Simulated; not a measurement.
# Calculated records

## Simulated STM of WGe2P4, 2 layers, AA'

The cell holds 14 atoms: 8 P, 4 Ge and 2 W. Cell: a = 3.495 Å, b = 3.495 Å, c = 39.260 Å, α = 90.0°, β = 90.0°, γ = 120.0°. Vacuum lies along c.

```yaml
method: plane-wave DFT, PBE-D3(BJ), built-in PAW; Tersoff-Hamann images (and 3 further levels or steps)
program: unnamed code
settings_of_one_run: cutoff 420 eV, 18×18×1 k-mesh, Fermi-Dirac occupations, smearing width 0.05 eV, surface WGe2P4, 2 layers, AA', biases (-0.8, -2, -3, 0.8, 2, 3) V, heights (2.5, 4) Å
cost: 6 runs, 9 min in all on 4 threads of Arm Neoverse V1, shared host (the runs of this entry)
notes: The program’s warnings: published levels not confirmed and xc potential rough in thin density. Spin-orbit coupling is left out, which matters for the bands of elements this heavy. The outer anions sit over the metal atoms, one of several polytypes of such layers and not the lowest for every compound.
filled_states_sample_bias_minus_0p8_v_setpoint_the_mean_density_at_2p5_a: corrugation 0.42 Å, highest over P
filled_states_sample_bias_minus_0p8_v_setpoint_the_mean_density_at_4_a: corrugation 0.078 Å, highest over P
filled_states_sample_bias_minus_2_v_setpoint_the_mean_density_at_2p5_a: corrugation 0.60 Å, highest over P
filled_states_sample_bias_minus_2_v_setpoint_the_mean_density_at_4_a: corrugation 0.16 Å, highest over P
filled_states_sample_bias_minus_3_v_setpoint_the_mean_density_at_2p5_a: corrugation 0.60 Å, highest over P
filled_states_sample_bias_minus_3_v_setpoint_the_mean_density_at_4_a: corrugation 0.20 Å, highest over P
empty_states_sample_bias_plus_0p8_v_setpoint_the_mean_density_at_2p5_a: corrugation 0.092 Å, highest over P
empty_states_sample_bias_plus_0p8_v_setpoint_the_mean_density_at_4_a: corrugation 0.17 Å, highest 2.0 Å off the nearest upper atom (P)
empty_states_sample_bias_plus_2_v_setpoint_the_mean_density_at_2p5_a: corrugation 0.26 Å, highest over P
empty_states_sample_bias_plus_2_v_setpoint_the_mean_density_at_4_a: corrugation 0.054 Å, highest 2.0 Å off the nearest upper atom (P)
empty_states_sample_bias_plus_3_v_setpoint_the_mean_density_at_2p5_a: corrugation 0.10 Å, highest over P
empty_states_sample_bias_plus_3_v_setpoint_the_mean_density_at_4_a: corrugation 0.0065 Å, too flat to name a site
```

The bright spots lie over P in the filled states and over P or, by bias and height, over a site between the upper atoms in the empty states, with corrugations from 0.0065 to 0.60 Å. Between 3 and 5 Å the density falls as exp(−2κz) with κ from 0.96 to 1.44 Å⁻¹, so the current drops by a factor of 6.8 to 18 per ångström.

[Logs are printed without paths, hosts, clocks, repeated set-up lines and the standing remarks that a program may print on its own settings, such as how far it seeks lower states.]

[Hosts, paths, dates, database ids (printed as entryN), source tags and the programs' standing remarks are cut or masked in the printed files.]
